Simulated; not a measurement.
# Supercells of Σ11 (332)[1-10] symmetric tilt boundary in Li (160 atoms): plane waves and support functions

Wanted: cost and convergence against size for Σ11 (332)[1-10] symmetric tilt boundary in Li (160 atoms).

Calculated with an electronic-structure code; Kohn-Sham DFT, revPBE, PAW (set soft_2), plane waves.

## Step 1: Starting point

The cell holds 160 atoms: 160 Li. Its edges and angles: a = 9.928 Å, b = 11.641 Å, c = 33.127 Å, α = 90.0°, β = 90.0°, γ = 90.0°. It derives from Li (bcc). Bcc Li (a = 3.51 Å); two grains mirrored in (332), tilt axis [1-10], misorientation 129.52 deg; 2 x 2 boundary periods, 1 lattice periods a grain, two boundaries a cell, upper grain shifted by [0.214, 0.403] of the boundary cell and opened by 0.1 Å, one atom of each pair nearer than 2.493 Å removed; not relaxed, displaced by a Gaussian of 0.02 Å. Regions: lower grain, 88 atoms (88 Li); upper grain, 72 atoms (72 Li).

What the set-up can't give: The host structure and its lattice constant were typed by rule, without a check against the phase diagram.

## Step 2: Plane waves, typed cell on a dense mesh

The typed cell on a k-mesh is the yardstick: it samples like Γ on the cell repeated as often as the mesh has points along each axis. Its own convergence isn't tested.

input.yaml

```yaml
crystal:
  lattice:
    - [9.92778, 0.0, 0.0]
    - [0.0, 11.64135, 0.0]
    - [0.0, 0.0, 33.12672]
  atoms:
    - { symbol: Li, position: [0.75046, 0.86527, 0.02307] }
    - { symbol: Li, position: [0.25049, 0.86217, 0.0213] }
    - { symbol: Li, position: [0.50155, 0.49747, 0.00048] }
    - { symbol: Li, position: [0.49832, 0.72879, 0.04545] }
    - { symbol: Li, position: [0.49901, 0.95518, 0.08997] }
    - { symbol: Li, position: [0.74999, 0.36512, 0.02352] }
    - { symbol: Li, position: [0.74933, 0.59094, 0.06869] }
    - { symbol: Li, position: [0.74558, 0.82032, 0.1128] }
    - { symbol: Li, position: [0.99972, 0.49977, 0.99983] }
    - { symbol: Li, position: [0.00036, 0.72413, 0.04298] }
    - { symbol: Li, position: [0.00042, 0.95387, 0.09022] }
    - { symbol: Li, position: [0.24864, 0.36274, 0.02202] }
    - { symbol: Li, position: [0.25027, 0.59006, 0.06773] }
    - { symbol: Li, position: [0.2489, 0.82162, 0.11221] }
    - { symbol: Li, position: [0.49938, 3.0e-05, 0.00064] }
    - { symbol: Li, position: [0.5002, 0.22723, 0.04546] }
    - { symbol: Li, position: [0.49705, 0.45325, 0.08881] }
    - { symbol: Li, position: [0.49953, 0.68145, 0.13516] }
    - { symbol: Li, position: [0.50291, 0.90709, 0.18169] }
    - { symbol: Li, position: [0.74922, 0.09518, 0.06781] }
    - { symbol: Li, position: [0.74697, 0.32182, 0.11231] }
    - { symbol: Li, position: [0.75147, 0.54453, 0.15882] }
    - { symbol: Li, position: [0.75304, 0.77579, 0.20334] }
    - { symbol: Li, position: [0.00077, 0.99827, 0.99957] }
    - { symbol: Li, position: [0.00033, 0.22602, 0.04396] }
    - { symbol: Li, position: [0.99894, 0.45556, 0.09038] }
    - { symbol: Li, position: [0.99889, 0.6823, 0.13435] }
    - { symbol: Li, position: [0.99874, 0.90786, 0.1798] }
    - { symbol: Li, position: [0.24934, 0.08756, 0.06886] }
    - { symbol: Li, position: [0.25382, 0.31581, 0.11334] }
    - { symbol: Li, position: [0.25186, 0.5448, 0.15863] }
    - { symbol: Li, position: [0.2502, 0.77439, 0.20314] }
    [... 122 atom lines left out ...]
    - { symbol: Li, position: [0.4611, 0.81232, 0.56831] }
    - { symbol: Li, position: [0.46032, 0.03945, 0.52282] }
    - { symbol: Li, position: [0.71384, 0.44867, 0.59055] }
    - { symbol: Li, position: [0.96501, 0.54004, 0.52323] }
    - { symbol: Li, position: [0.2143, 0.44887, 0.5898] }
    - { symbol: Li, position: [0.46366, 0.54079, 0.52164] }
kpoints:
  mp_grid: { grid: [4, 3, 1] }
hamiltonian:
  xc: revpbe
scf:
  occupations: { method: cold, width: 0.15 }
output:
  forces: true
  stress: true
  populations: true
  dos:
    method: { smearing: { sigma: 0.1 } }
    de: 0.1
    projected:
      site_lists:
        Li: [Li]
        upper_grain: [88, 89, 90, 91, 92, 93, 94, 95, 96, 97, 98, 99, 100, 101, 102, 103, 104, 105, 106, 107, 108, 109, 110, 111, 112, 113, 114, 115, 116, 117, 118, 119, 120, 121, 122, 123, 124, 125, 126, 127, 128, 129, 130, 131, 132, 133, 134, 135, 136, 137, 138, 139, 140, 141, 142, 143, 144, 145, 146, 147, 148, 149, 150, 151, 152, 153, 154, 155, 156, 157, 158, 159]
  eigenvalues: true
```

Launch:

```bash
$ dft run input.yaml --threads 6 --pin off --max-ram 102400MiB --backend cuda --events-out ev --progress --plain --runs-dir out
```

Numbers of over 12 decimals in the logs are rounded to 6 here.

Log:

```text
Engine: dft, x86_64-unknown-linux-gnu
Pseudopotentials: kind: paw
Pseudopotential: Li, paw, valence charge 3, recommended cutoff 420 eV (normal), Li.paw
Functional definition: revPBE
  parameter kappa = 1.245
  parameter beta = 0.066725
  exchange = pbe_x(kappa = kappa, mu = beta*pi^2/3)
  correlation = pbe_c(beta = beta)
concurrent solve slots: 4 of 6 are kept, ahead of what memory takes: no pass of the eigensolver takes more rounds on 4
device memory: the entry about to start is reckoned to put 51.2 GiB on a device that reports 66.6 GiB free
GPU FFT provider: cuFFT
GPU libraries: cuBLAS 13.8.2, cuFFT 12.4.0, cuSOLVER 12.3.4
Crystal: 160 atoms, lattice volume = 3828.547 Å³
Basis set: ecut = 420 eV, 75013 PW (Γ), exchange–correlation on 144×160×450 points (8 copies of the dense FFT grid, shifted against one another)
Bands: 400, of which v1, the nominal top of the filled ones, is band 240 counted from 1 (239 counted from 0)
Symmetry: 1 space group operations
Space group: P1 (ITA 1), of the structure as read, at distance tolerance 1.6e-4 Å
k-points: 7 of 12 (time reversal used)
Non-local potential: Li, projectors of the file, l = 0: 3, l = 1: 2, l = 2: 1
PAW form: soft (Blöchl's): semilocal exchange-correlation on the pseudo side does not see the compensation charge
PAW one-centre angular grid: Li, 110 points (default); XC on 64 Gauss nodes
Initial density: superposition of atomic densities (neutral atoms: chi_scale 0, normalization atom), corrected by the library's trained network
Initial wavefunctions: pseudopotential atomic-orbital guess
GPU buffer pool allocated for 1296000 grid points (all kernels)
GPU transforms: local potential and band sums: pruned to the plane-wave sphere, on 72×80×225
Functional: x = revpbe(κ = 1.245, μ = 0.219515), c = pbe(β = 0.066725)
SCF iter   1: F=—  HF=-32832.959994 eV  |F-HF|=—  |Δ(HF+E_count)|=         —  Δρ=1.42e-3  dr2=1.53e0  ethr=1.77e-3  ⟨swp⟩=12.7  Hψ=19427  notcnv=0  defer=93
preconditioner: auto → Kerker (q_TF=auto, 1.930 Å⁻¹)  [metal: Δε(μ)=0.016 eV  Ē_g=3.589 eV  σ=0.150 eV  W_gap=0.07  n_scr=464 (ndim 8)  ℏωp=7.6 eV  f_vac=0.000  D(μ)=85.08/eV (n_scr^D=516)]
SCF iter   2: F=—  HF=-32832.893562 eV  |F-HF|=—  |Δ(HF+E_count)|=   6.64e-2  S|Δr|=    0.00e0  Δρ=8.18e-4  dr2=5.43e-1  ethr=3.19e-4  ⟨swp⟩=1.0  Hψ=3220  notcnv=0  defer=95
SCF iter   3: F=—  HF=-32832.868262 eV  |F-HF|=—  |Δ(HF+E_count)|=   2.53e-2  S|Δr|=    0.00e0  Δρ=2.36e-4  dr2=1.59e-2  ethr=1.13e-4  ⟨swp⟩=1.4  Hψ=2017  notcnv=0  defer=95
SCF iter   4: F=—  HF=-32832.869558 eV  |F-HF|=—  |Δ(HF+E_count)|=   1.30e-3  S|Δr|=    0.00e0  Δρ=7.39e-5  dr2=9.07e-4  ethr=3.32e-6  ⟨swp⟩=2.0  Hψ=2338  notcnv=0  defer=95
SCF iter   5: F=—  HF=-32832.864783 eV  |F-HF|=—  |Δ(HF+E_count)|=   4.78e-3  S|Δr|=    0.00e0  Δρ=1.88e-5  dr2=5.66e-5  ethr=1.89e-7  ⟨swp⟩=2.0  Hψ=2507  notcnv=0  defer=95
SCF iter   6: F=—  HF=-32832.870988 eV  |F-HF|=—  |Δ(HF+E_count)|=   6.20e-3  S|Δr|=    0.00e0  Δρ=6.27e-6  dr2=1.18e-5  ethr=1.18e-8  ⟨swp⟩=3.0  Hψ=4836  notcnv=0  defer=97
SCF iter   7: F=—  HF=-32832.870988 eV  |F-HF|=—  |Δ(HF+E_count)|=   2.53e-7  S|Δr|=    0.00e0  Δρ=1.79e-6  dr2=1.76e-6  ethr=2.46e-9  ⟨swp⟩=1.7  Hψ=2181  notcnv=0  defer=95
SCF iter   8: F=—  HF=-32832.870988 eV  |F-HF|=—  |Δ(HF+E_count)|=   1.40e-9  S|Δr|=    0.00e0  Δρ=6.93e-7  dr2=1.20e-7  ethr=3.67e-10  ⟨swp⟩=1.0  Hψ=2221  notcnv=0  defer=96
SCF iter   9: F=-32832.870988 eV  HF=-32832.870988 eV  |F-HF|=4.53e-9  |Δ(HF+E_count)|=   1.08e-8  S|Δr|=    0.00e0  Δρ=1.98e-7  dr2=8.96e-9  ethr=2.08e-11  ⟨swp⟩=16.0  Hψ=12711  notcnv=0
SCF 1 converged in 9 iterations: F = -32832.870988 eV  dr2 = 8.96e-9
  greatest PAW one-centre occupation: 0.999 electrons in one spin orbital (limit 2), on the Li atom at site 88 (counted from 0), in its partial waves of l = 0
SCF converged after 9 iterations
Stability not checked: this state was not tested for a lower state beside it, because cold or Methfessel-Paxton smearing, or corrected tetrahedra, fill the levels in a way that the test cannot read (fill_not_monotonic; see scf.lower_state_search)
Free energy (F): -32832.870988 eV
Harris-Foulkes:  -32832.870988 eV  (|F-HF|=4.53e-9)
Internal energy: -32832.767943 eV  (E = F + TS)
E sigma→0 (E₀):  -32832.836640 eV
Entropy (-TS):   -0.103045 eV (-0.644 meV/atom)
Fermi energy:    0.583283 eV
--- Per-component energies (eV) ---
  E_band       = -14945.110457
  E_kinetic    = 3331.151524
  E_local      = -23982.146676  (includes V_loc(G=0)·N_el)
  E_nonlocal   = -5330.769561
  E_hartree    = 7548.543804
  E_xc         = -1590.108944
  E_vxc        = -2032.462583  (∫ρ·V_xc dr)
  E_paw        = -3431.370634  (= ΣΔE_a)
  E_vpaw       = -2027.974456  (= ΣTr[D̂ρ^β])
  E_aug_tail   = 0.002203  (compensation charges beyond the density's cutoff)
  E_ewald      = -9378.069658
  E_smearing   = -0.103045  (= −TS)
  E_closure    = -0.000000  (closes the sum)
  Σ components = -32832.870988   (vs F -32832.870988, Δ=0.00e0)
--- Forces (eV/Å), atoms counted from 1 ---
  atom   1  Li    -0.03332377    -0.05930091    -0.10980422
  atom   2  Li    -0.03658535    -0.04708387    -0.09200650
  atom   3  Li    -0.12200904    -0.03237475    -0.20376454
  atom   4  Li     0.03152744    -0.00384024    -0.09856501
  atom   5  Li     0.01011816     0.00816944     0.01612076
  atom   6  Li    -0.01142800    -0.06764276    -0.13737849
  atom   7  Li    -0.02389119     0.00901025    -0.16605931
  atom   8  Li     0.04924970    -0.00161319     0.00765090
  atom   9  Li    -0.11260903    -0.07967003    -0.20541122
  atom  10  Li     0.00586518     0.06572455    -0.04610255
  atom  11  Li    -0.05286379    -0.02092417    -0.05553663
  atom  12  Li    -0.00514024    -0.05508251    -0.09098556
  atom  13  Li    -0.03081915    -0.00045457    -0.15137769
  atom  14  Li     0.02559849    -0.05835468    -0.00299157
[...]
atom 159  Li     0.03257066     0.17525349    -0.13529471
  atom 160  Li     0.24649232    -0.07548980    -0.08473321
  max |Σ_I F_I| component: 5.43e-6 eV/Å
--- Stress (GPa, compression-positive) ---
       -0.429943      -0.005500       0.019993
       -0.005500      -0.724726      -0.167668
        0.019993      -0.167668      -0.795154
  P = ⅓ Tr σ = -0.6499 GPa (-6.499 kbar)
--- Band table (eV; the first three rows and the last of 7) ---
  k-point 0: bands = ["-46.8921", "-46.8796", "-46.8695", "-46.8639", [... 384 levels ...], "4.5871", "4.6096", "4.6224", "4.6773", "4.6806", "4.7640", "4.8006", "4.8384", "4.8436", "4.9919", "5.0553", "5.1651"]
[...]
--- Löwdin populations: 160 sites ---
  site symbol       q [e]
     0     Li      2.8950
     1     Li      2.8969
     2     Li      2.8678
[...]
159     Li      2.9319
  spilling = 0.028774 (of n_electrons = 480.000000)
```

Run time: 15 s. Hardware: 1 × NVIDIA H100 80GB HBM3 with 6 threads of AMD EPYC 7R13 (Zen 3), shared host; peak memory 3.6 GiB.

The column dr2 measures how far the density is from self-consistency, as an energy; F and HF (Harris–Foulkes) agree once it is small.

That memory is the host's; the program planned up to 51.2 GiB on the GPU.

Read from the output:

- free energy: -32832.8710 eV
- free energy per atom: -205.2054 eV/atom
- SCF cycles: 9
- pressure: -0.6499 GPa
- r.m.s. force component: 0.07636 eV/Å
- longest force: 0.2881 eV/Å
- Fermi energy: 0.5833 eV
- levels partly filled by over 2 per cent: 79
- spilling of the projection: 0.02877

The r.m.s. force component of 0.076 eV/Å sets the scale for the differences below.

## Step 3: Plane waves, 160 atoms

The typed cell is solved at Γ alone, the coarsest sampling of the series.

input.yaml, the sections that differ from step 2:

```yaml
kpoints:
  mp_grid: { grid: [1, 1, 1] }
output:
  forces: true
# crystal, hamiltonian, scf: as in step 2
```

Log:

```text
[...]
GPU FFT provider: cuFFT
GPU libraries: cuBLAS 13.8.2, cuFFT 12.4.0, cuSOLVER 12.3.4
Crystal: 160 atoms, lattice volume = 3828.547 Å³
Basis set: ecut = 420 eV, 75013 PW (Γ), exchange–correlation on 144×160×450 points (8 copies of the dense FFT grid, shifted against one another)
Bands: 400, of which v1, the nominal top of the filled ones, is band 240 counted from 1 (239 counted from 0)
Symmetry: 1 space group operations
[...]
k-points: 1
[...]
GPU buffer pool allocated for 1296000 grid points (all kernels)
[...]
SCF iter   1: F=—  HF=-32838.054964 eV  |F-HF|=—  |Δ(HF+E_count)|=         —  Δρ=2.03e-3  dr2=2.37e0  ethr=1.77e-3  ⟨swp⟩=11.0  Hψ=2714  notcnv=0  defer=27
[...]
SCF iter   8: F=—  HF=-32837.871393 eV  |F-HF|=—  |Δ(HF+E_count)|=   2.07e-7  S|Δr|=    0.00e0  Δρ=1.39e-6  dr2=3.51e-7  ethr=1.36e-9  ⟨swp⟩=2.0  Hψ=356  notcnv=0  defer=28
SCF iter   9: F=-32837.871393 eV  HF=-32837.871393 eV  |F-HF|=2.48e-8  |Δ(HF+E_count)|=   1.61e-9  S|Δr|=    0.00e0  Δρ=4.09e-7  dr2=4.42e-8  ethr=2.08e-11  ⟨swp⟩=3.0  Hψ=728  notcnv=0
SCF 1 converged in 9 iterations: F = -32837.871393 eV  dr2 = 4.42e-8
[...]
SCF converged after 9 iterations
[...]
Free energy (F): -32837.871393 eV
[...]
Internal energy: -32837.783651 eV  (E = F + TS)
E sigma→0 (E₀):  -32837.842146 eV
Entropy (-TS):   -0.087742 eV (-0.548 meV/atom)
Fermi energy:    0.622849 eV
Step filling:    the computed levels leave a gap of 0.0248 eV = 0.2 smearing widths at the electron count; against every level under it full and every level over it empty, smearing changes F+E_penalty+E_count by -19.977 meV and its σ→0 estimate by +9.270 meV
[...]
Σ components = -32837.871393   (vs F -32837.871393, Δ=0.00e0)
--- Forces (eV/Å), atoms counted from 1 ---
  atom   1  Li    -0.02999883    -0.06754461    -0.17106311
  atom   2  Li    -0.03208614    -0.05603039    -0.14522652
  atom   3  Li    -0.12751887    -0.03172427    -0.26495244
  atom   4  Li     0.02655260     0.01605254    -0.18710026
[...]
atom 160  Li     0.25168817    -0.06573964    -0.08738958
  max |Σ_I F_I| component: 1.47e-5 eV/Å
```

Elapsed: 4.2 s, on 1 × NVIDIA H100 80GB HBM3 with 6 threads; peak memory 1.4 GiB.

That memory is the host's; the program planned up to 7.3 GiB on the GPU.

The energy lies 31.3 meV/atom below the dense-mesh reference.

## Step 4: Support functions, 160 atoms

The typed cell is solved at Γ alone, now in support functions.

This step: Kohn-Sham DFT, revPBE, PAW (set soft_2), localised support functions (medium).

input.yaml: that of step 3 with these lines changed.

```diff
@@ -13,2 +13,5 @@
   occupations: { method: cold, width: 0.15 }
+  eigensolver: { kind: { support_functions: { accuracy: medium } } }
+  mixing: { beta: 0.2 }
+  max_iter: 150
 output:
```

Log:

```text
Warning: scf.eigensolver.kind.support_functions: disabling space-group detection — the functions' gradient is summed over unrotated k-points, so no spatial operation reduces the k-mesh or symmetrises the density; time reversal is kept, so that k and −k are solved as one point where they differ and the mesh holds both, and exact exchange and, on two spinor components, a DFT+U term hold to it where the run has them: [...]
settings of this run that can trade accuracy for cost: scf.eigensolver.kind.support_functions [...]
[...]
GPU FFT provider: cuFFT
GPU libraries: cuBLAS 13.8.2, cuFFT 12.4.0, cuSOLVER 12.3.4
Crystal: 160 atoms, lattice volume = 3828.547 Å³
Basis set: ecut = 420 eV, 75013 PW (Γ), exchange–correlation on 144×160×450 points (8 copies of the dense FFT grid, shifted against one another)
Bands: 288, of which v1, the nominal top of the filled ones, is band 240 counted from 1 (239 counted from 0)
Symmetry: 1 space group operations
k-points: 1
[...]
GPU buffer pool allocated for 1296000 grid points (all kernels)
Eigensolver: Support functions (medium, 48×48×144 points, laid for a spacing of at most 0.257060 Å, radius 4.212188 Å, up to 4.395813 Å in less dense regions, 1 species' potentials softened for the grid, 1 wholly corrected for its errors in the mean over positions, 1 with the egg-box correction, energy correction by exact trace)
[...]
SCF iter   1: F=—  HF=-32834.582182 eV  |F-HF|=—  |Δ(HF+E_count)|=         —  Δρ=9.61e-3  dr2=1.38e2  ethr=1.00e-1
[...]
SCF iter  13: F=—  HF=-32837.915865 eV  |F-HF|=—  |Δ(HF+E_count)|=   5.90e-5  S|Δr|=    0.00e0  Δρ=5.64e-6  dr2=2.34e-5  ethr=8.44e-9  κ⁻¹=8.4e-7(r=7)
SCF iter  14: F=-32837.915915 eV  HF=-32837.915915 eV  |F-HF|=3.53e-7  |Δ(HF+E_count)|=   5.00e-5  S|Δr|=    0.00e0  Δρ=2.03e-6  dr2=5.43e-7  ethr=4.87e-9
SCF 1 converged in 14 iterations: F = -32837.916618 eV  dr2 = 5.43e-7
[...]
SCF converged after 14 iterations
[...]
Free energy (F): -32837.916618 eV
[...]
Internal energy: -32837.828903 eV  (E = F + TS)
E sigma→0 (E₀):  -32837.887380 eV
Entropy (-TS):   -0.087715 eV (-0.548 meV/atom)
Fermi energy:    0.622469 eV
[...]
Σ components = -32837.916618   (vs F -32837.916618, Δ=0.00e0)
--- Forces (eV/Å), atoms counted from 1 ---
  atom   1  Li    -0.02998973    -0.06700244    -0.17065690
  atom   2  Li    -0.03200300    -0.05704656    -0.14557145
  atom   3  Li    -0.12745468    -0.03121699    -0.26583798
  atom   4  Li     0.02643073     0.01643524    -0.18629699
[...]
atom 160  Li     0.25179236    -0.06573416    -0.08750866
  max |Σ_I F_I| component: 9.14e-3 eV/Å
--- Band table (eV) ---
[...]
guard bands above this table: 32 of the run's 288 bands (output.publish_guard_bands: true publishes all)
```

Elapsed: 4.6 s, on 1 × NVIDIA H100 80GB HBM3 with 6 threads; peak memory 1.3 GiB; 7.7 s of CPU time.

That memory is the host's; the program planned up to 4.9 GiB on the GPU.

The program notes that the band table was not solved further than the SCF left it and it switched symmetry off.

The energy lies 31.5 meV/atom below the dense-mesh reference, and 0.28 meV/atom below plane waves of the same size, an offset between the two bases that leaves the sampling error alike.

## Step 5: Plane waves, 320 atoms

The cell is repeated and solved at Γ in plane waves, whose cost grows towards the cube of the size.

This step: Kohn-Sham DFT, revPBE, PAW (set soft_2), plane waves.

input.yaml, the sections that differ from step 4:

```yaml
crystal:
  lattice:
    - [9.92778, 0.0, 0.0]
    - [0.0, 11.64135, 0.0]
    - [0.0, 0.0, 33.12672]
  atoms:
    [... the 160 atom lines of step 2 ...]
  supercell: [2, 1, 1]
scf:
  occupations: { method: cold, width: 0.15 }
# kpoints, hamiltonian, output: as in step 4
```

It took 5.8 s on 1 × NVIDIA H100 80GB HBM3 with 6 threads; peak memory 1.9 GiB.

That memory is the host's; the program planned up to 18.9 GiB on the GPU.

The program repeats the typed cell 2×1×1 times, 320 atoms in all; totals in the log are those of the whole repeated cell, and force differences are taken after averaging over the copies of each atom.

It converged in 9 SCF cycles; the log is left out.

The energy lies 10.0 meV/atom above the dense-mesh reference.

## Step 6: Support functions, 320 atoms

The repeated cell is solved at Γ in support functions.

This step: Kohn-Sham DFT, revPBE, PAW (set soft_2), localised support functions (medium).

input.yaml: that of step 5 with these lines changed.

```diff
@@ -14,2 +14,5 @@
   occupations: { method: cold, width: 0.15 }
+  eigensolver: { kind: { support_functions: { accuracy: medium } } }
+  mixing: { beta: 0.2 }
+  max_iter: 150
 output:
```

It took 8.3 s on 1 × NVIDIA H100 80GB HBM3 with 6 threads; peak memory 1.9 GiB; 13 s of CPU time.

That memory is the host's; the program planned up to 7.8 GiB on the GPU.

The program repeats the typed cell 2×1×1 times, 320 atoms in all; totals in the log are those of the whole repeated cell, and force differences are taken after averaging over the copies of each atom.

The program notes that the correction for the support functions is uncertain.

It converged in 15 SCF cycles; the log is left out.

The energy lies 9.79 meV/atom above the dense-mesh reference, and 0.25 meV/atom below plane waves of the same size, an offset between the two bases that leaves the sampling error alike.

## Step 7: Plane waves, 640 atoms

The cell is repeated and solved at Γ in plane waves, whose cost grows towards the cube of the size.

This step: Kohn-Sham DFT, revPBE, PAW (set soft_2), plane waves.

input.yaml, the sections that differ from step 6:

```yaml
crystal:
  lattice:
    - [9.92778, 0.0, 0.0]
    - [0.0, 11.64135, 0.0]
    - [0.0, 0.0, 33.12672]
  atoms:
    [... the 160 atom lines of step 2 ...]
  supercell: [2, 2, 1]
scf:
  occupations: { method: cold, width: 0.15 }
# kpoints, hamiltonian, output: as in step 6
```

Run time: 15 s. Hardware: 1 × NVIDIA H100 80GB HBM3 with 6 threads; peak memory 2.9 GiB.

That memory is the host's; the program planned up to 61.3 GiB on the GPU.

The program repeats the typed cell 2×2×1 times, 640 atoms in all; totals in the log are those of the whole repeated cell, and force differences are taken after averaging over the copies of each atom.

It converged in 8 SCF cycles; the log is left out.

The energy lies 0.404 meV/atom above the dense-mesh reference.

(Part 1 of 2 ends here.)

[Logs are printed without paths, hosts, clocks, repeated set-up lines and the standing remarks that a program may print on its own settings, such as how far it seeks lower states.]

[Hosts, paths, dates, database ids (printed as entryN), source tags and the programs' standing remarks are cut or masked in the printed files.]
